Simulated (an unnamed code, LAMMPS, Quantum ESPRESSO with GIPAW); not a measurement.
# What 11B, 17O and 29Si NMR sees in a model amorphous boron-doped silica

The model is an amorphous boron-doped silica of 43 atoms, Si11B4O28, relaxed by DFT.

```xyz
43
Lattice="8.2634 -0.0355 -0.2327 -0.0355 8.2733 -0.2453 -0.2327 -0.2453 8.9891" Properties=species:S:1:pos:R:3 pbc="T T T"
Si    6.1475    0.6230    5.5012
Si    4.6691    0.3728    0.3039
Si    6.0402    6.5596    7.1509
Si    0.3801    1.8494    7.2863
Si    0.4569    5.0441    7.5286
Si    0.3471    5.6693    4.4502
Si    3.4184    1.6939    6.8052
Si    2.7758    4.4319    3.1985
Si    6.4544    1.5213    2.5393
Si    2.4867    6.4063    0.9198
Si    4.4137    4.3951    5.7229
B     0.4824    1.4494    1.0234
B     2.2421    1.8142    2.7079
B     6.4539    3.9707    3.9491
B     1.3134    7.8033    3.0351
O     0.6538    7.2351    4.0931
O     3.7386    1.2316    8.3303
O     0.8109    5.4601    5.9969
O     3.6099    5.0591    4.4582
O     1.5936    5.6016    8.5434
O     3.5625    3.3051    6.5770
O     7.3531    1.5744    6.0830
O     6.2871    0.6294    3.8819
O     4.5767    0.9721    5.8824
O     6.6044    3.1183    2.8878
O     1.1939    4.6547    3.4949
O     0.0436    1.0332    8.6720
O     1.8056    1.3803    6.5947
O     7.2807    5.6606    7.6931
O     7.7919    1.0814    1.7230
O     3.6022    7.5095    0.5572
O     2.0126    0.7211    3.5036
O     1.3463    7.1472    1.8237
O     3.0523    2.8210    3.1842
O     5.1804    1.2323    1.5824
O     4.8017    5.5669    6.7764
O     5.6166    7.6145    8.3092
O     3.1642    5.1983    1.8069
O     0.4156    3.4304    7.6634
O     1.6834    1.9626    1.4580
O     6.4401    7.3945    5.8087
O     7.0620    5.2055    3.9592
O     5.6809    3.6157    5.0330
```

Atoms are numbered through the whole cell, in this order.

```
atom      surroundings         further  mean bond (Å)  bridge angle (°)
 Si1                Q4       next 4 Si          1.639               146
 Si2                Q4       next 4 Si          1.621               153
 Si3                Q4       next 4 Si          1.627               141
 Si4                Q4  next 1 B, 3 Si          1.638               147
 Si5                Q4       next 4 Si          1.625               154
 Si6                Q4  next 2 B, 2 Si          1.630               137
 Si7                Q4       next 4 Si          1.641               144
 Si8                Q4  next 1 B, 3 Si          1.633               133
 Si9                Q4  next 2 B, 2 Si          1.627               144
Si10                Q4  next 1 B, 3 Si          1.626               151
Si11                Q4  next 1 B, 3 Si          1.632               136
 B12              B[3]  next 1 B, 2 Si          1.373               137
 B13              B[3]  next 2 B, 1 Si          1.375               129
 B14              B[3]       next 3 Si          1.375               134
 B15              B[3]  next 1 B, 2 Si          1.377               133
 O16   bridging B-O-Si               -          1.503               131
 O17  bridging Si-O-Si               -          1.624               147
 O18  bridging Si-O-Si               -          1.627               150
 O19  bridging Si-O-Si               -          1.637               134
 O20  bridging Si-O-Si               -          1.620               159
 O21  bridging Si-O-Si               -          1.630               141
 O22  bridging Si-O-Si               -          1.637               151
 O23  bridging Si-O-Si               -          1.623               147
 O24  bridging Si-O-Si               -          1.651               153
 O25   bridging B-O-Si               -          1.505               139
 O26  bridging Si-O-Si               -          1.628               134
 O27   bridging B-O-Si               -          1.505               137
 O28  bridging Si-O-Si               -          1.654               137
 O29  bridging Si-O-Si               -          1.627               145
 O30   bridging B-O-Si               -          1.501               148
 O31  bridging Si-O-Si               -          1.612               174
 O32    bridging B-O-B               -          1.377               132
 O33   bridging B-O-Si               -          1.505               136
 O34   bridging B-O-Si               -          1.506               129
 O35  bridging Si-O-Si               -          1.621               144
 O36  bridging Si-O-Si               -          1.627               140
 O37  bridging Si-O-Si               -          1.624               147
 O38  bridging Si-O-Si               -          1.640               135
 O39  bridging Si-O-Si               -          1.623               162
 O40    bridging B-O-B               -          1.377               127
 O41  bridging Si-O-Si               -          1.632               134
 O42   bridging B-O-Si               -          1.502               131
 O43   bridging B-O-Si               -          1.509               130
```

**Question.** What NMR parameters does DFT with PBE give for these sites (GIPAW shieldings, PAW field gradients)?

Reference lines, from the same functional and files: 11B: δ = (94.1 − σ) / 0.982, zero at BF3·OEt2, fitted to 4 measured sites in BN, Ca(BH4)2, CaB2Si2O8 and Na2Al2B2O7, with a scatter of 0.19 ppm (standard error over the points kept); 17O: δ = (263.5 − σ) / 1.182, zero at liquid water, fitted to 7 measured sites in Al2O3, Li2SO4·H2O, MgO, Na2Si2O5 and SiO2, with a scatter of 5.0 ppm (standard error over the points kept); 29Si: δ = (307.6 − σ) / 1.246, zero at TMS, fitted to 11 measured sites in Al2Si2O5(OH)4, Al2SiO5, BaSiO3, Li2Si2O5, LiAlSi2O6, Mg3Si4O10(OH)2, Na2Si2O5, SiO2 and SrLi2SiO4 and others, with a scatter of 1.4 ppm (standard error over the points kept). Those crystals were relaxed in atoms and cell by the unnamed code on the PAW set used for this model (soft_1). The σ that goes into the lines is σ_iso plus the shape term of a spherical sample, 6.9 ppm here. NaBH4 (an ordered model of a disordered phase, 8 ppm off the line) was left out of the boron fit. The silicon line rests on four-coordinate oxides alone. Of the shifts, some of 29Si (fitted from -108.5 to -68 ppm) lie beyond the fitted range, where the error can exceed the scatter.

σ_iso holds no macroscopic shape term. C_Q is for 11B and 17O.

```
atom  σ_iso (ppm)  span (ppm)  δ_iso (ppm)  C_Q (MHz)   η_Q
 Si1        435.8        21.1       -108.4          -     -
 Si2        441.2        14.4       -112.7          -     -
 Si3        430.3        16.5       -104.0          -     -
 Si4        438.0        30.3       -110.2          -     -
 Si5        444.3        13.9       -115.3          -     -
 Si6        428.5        22.2       -102.6          -     -
 Si7        435.0        16.6       -107.8          -     -
 Si8        420.7        26.6        -96.3          -     -
 Si9        438.1        19.7       -110.2          -     -
Si10        441.9        29.8       -113.4          -     -
Si11        427.1        35.5       -101.4          -     -
 B12         75.3        10.5         12.2       2.52  0.11
 B13         72.2         4.5         15.3       2.49  0.10
 B14         74.1         9.0         13.3       2.60  0.03
 B15         73.7         9.1         13.8       2.58  0.15
 O16        169.4           -         73.8      -6.02  0.51
 O17        199.0           -         48.8      -6.28  0.18
 O18        208.0           -         41.1      -6.43  0.18
 O19        200.7           -         47.4      -5.78  0.32
 O20        228.3           -         23.9      -6.83  0.10
 O21        206.6           -         42.3      -6.16  0.11
 O22        210.4           -         39.1      -6.97  0.02
 O23        216.0           -         34.4      -6.44  0.25
 O24        201.1           -         47.0      -7.30  0.24
 O25        177.4           -         67.1      -6.32  0.48
 O26        195.1           -         52.1      -5.40  0.38
 O27        179.7           -         65.1      -6.41  0.56
 O28        200.4           -         47.6      -7.02  0.26
 O29        210.5           -         39.0      -6.25  0.18
 O30        184.2           -         61.3      -6.91  0.64
 O31        219.5           -         31.4      -6.79  0.06
 O32        146.4           -         93.3      -6.24  0.50
 O33        171.9           -         71.7      -6.31  0.76
 O34        179.6           -         65.2      -6.03  0.56
 O35        212.7           -         37.2      -6.19  0.20
 O36        212.0           -         37.8      -6.03  0.33
 O37        209.0           -         40.3      -6.30  0.20
 O38        204.5           -         44.1      -6.15  0.21
 O39        212.8           -         37.1      -6.75  0.09
 O40        135.6           -        102.4      -5.80  0.25
 O41        195.2           -         52.0      -5.89  0.38
 O42        176.4           -         67.8      -6.35  0.89
 O43        158.7           -         82.8      -6.03  0.61
```

Over the 11 sites of class Q4, δ_iso falls with the mean bridging angle, by 0.81 ppm for each degree (correlation -0.97). The shares of structural units belong to this one small cell, cooled at 100 K/ps, and are not those of a real glass; strain and the lack of motion tend to raise C_Q of tetrahedral and modifier sites. In tests on four oxide crystals this set-up gave field gradients 4 to 9 % above those of a second PAW code at oxygen, and 6 % below at Al in corundum. The response used a single k-point, (¼, ¼, ¼). In tests on three oxide cells of about 25 atoms that left errors of 1 to 3.5 ppm on Si and Al, under 1 ppm on B, Li and H and 5 to 12 ppm on O (r.m.s., against a shifted 2×2×2 mesh); other nuclei were not tested. Spans missed by up to 10 ppm on Si and Al and by tens of ppm on O, so none are given for anions.

Measured cost of this study's runs, whether or not they are used above (PBE, Si11B4O28, 43 atoms), on shared hosts:

| program | run | k-mesh | cutoff | hardware | wall time |
| --- | --- | --- | --- | --- | --- |
| unnamed code | SCF and fields at the nuclei | 2×2×2 | 420 eV | 6 threads of Intel Xeon at 2.30GHz | 17 s |

Each time is that of one step. Some steps read the files of earlier runs, which need not all be listed here.

[Logs are printed without paths, hosts, clocks, repeated set-up lines and the standing remarks that a program may print on its own settings, such as how far it seeks lower states.]

[Hosts, paths, dates, database ids (printed as entryN), source tags and the programs' standing remarks are cut or masked in the printed files.]

[Where a shifted k mesh is named, it is that of the shielding runs; field gradients and relaxations by the unnamed code can have run on the unshifted mesh.]

[This study's Quantum ESPRESSO runs used a patched development version (8.0dev).]
